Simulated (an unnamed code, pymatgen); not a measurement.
# An unknown phase: cell and symmetry from its lines

A single-phase powder gives the lines below with X-rays of λ = 0.5 Å. Its formula is K3F. Its calculated density is 1.14 g/cm³.

The pattern is calculated, not measured: kinematic powder X-ray diffraction, neutral independent atoms without anomalous dispersion, Lorentz-polarisation factor of an unpolarised beam without monochromator (pymatgen; isotropic B of 1.66 Å² (K) and 1.84 Å² (F)). Listed are lines of intensity 1 or more between 1° and 18°.

2θ in degrees (relative intensity): 2.962 (100), 5.131 (17), 5.926 (40), 7.842 (42), 8.342 (32), 8.893 (7.8), 9.798 (26), 10.693 (18), 11.066 (8.8), 11.837 (44), 11.867 (13), 13.247 (39), 14.215 (1.1), 15.121 (4.5), 15.435 (15), 15.629 (5.2), 15.697 (1.6), 15.720 (2.3), 15.911 (2.1), 16.546 (2.9), 16.728 (3.4), 16.792 (1.9), 17.508 (6.6), 17.569 (4.8)

Find the lattice, the cell and the symmetry.

A cell with hexagonal axes accounts for every line: 1/d² = 4(h² + hk + k²)/(3a²) + l²/c². Least squares over the listed lines gives 4/(3a²) = 0.010686 and 1/c² = 0.073949 Å⁻².

```
2θ (°)  1/d² obs  hkl  1/d² calc
 2.962   0.01069  100    0.01069
 5.131   0.03206  110    0.03206
 5.926   0.04275  200    0.04275
 7.842   0.07482  210    0.07480
 8.342   0.08464  101    0.08464
 8.893   0.09617  300    0.09618
 9.798   0.11669  201    0.11669
10.693   0.13892  310    0.13892
11.066   0.14875  211    0.14875
11.837   0.17012  301    0.17013
11.867   0.17098  400    0.17098
13.247   0.21287  311    0.21287
14.215   0.24495  401    0.24493
15.121   0.27698  321    0.27699
15.435   0.28854  330    0.28853
15.629   0.29579  002    0.29580
15.697   0.29835  411    0.29836
15.720   0.29922  420    0.29922
15.911   0.30649  102    0.30648
16.546   0.33127  510    0.33128
16.728   0.33854  202    0.33854
16.792   0.34112  501    0.34111
17.508   0.37060  212    0.37060
17.569   0.37317  421    0.37317
```

Cell: a = 11.1700 Å, c = 3.6773 Å; volume 397.3 Å³.

In the true structure no condition holds for general hkl: the lattice is primitive. Further conditions: hhl: l=2n (conditions on zones mark glide planes, those on rows screw axes). Absences alone leave P31c, P-31c, P6_3mc, P-62c and P6_3/mmc; intensities must choose among them.

Z = ρV/(1.6605 M) = 1.14 × 397.3/(1.6605 × 136.29) = 2.00, so Z = 2.

Structure used (K3F, P6_3/mmc (no. 194)):

| site | atom | x | y | z |
| --- | --- | --- | --- | --- |
| 6h | K | 0.2287 | 0.4574 | 1/4 |
| 2d | F | 1/3 | 2/3 | 3/4 |

The structure is made up (other elements in a known structure type) and was relaxed with DFT (r2SCAN) in that symmetry; it need not be stable.

What the underlying runs cost (K3F), all on 4 threads of Intel Xeon Platinum 8581C at 2.10GHz (Emerald Rapids), shared host:

| program | run | level | atoms | k-mesh | cutoff | wall time |
| --- | --- | --- | --- | --- | --- | --- |
| pymatgen | X-ray powder pattern | – | – | – | – | 1.4 s |
| unnamed code | cell relaxation | r2SCAN | 8 | 4×4×4 | 500 eV | 2.5 min |

[Logs are printed without paths, hosts, clocks, repeated set-up lines and the standing remarks that a program may print on its own settings, such as how far it seeks lower states.]

[A formula made up here can match a known compound.]
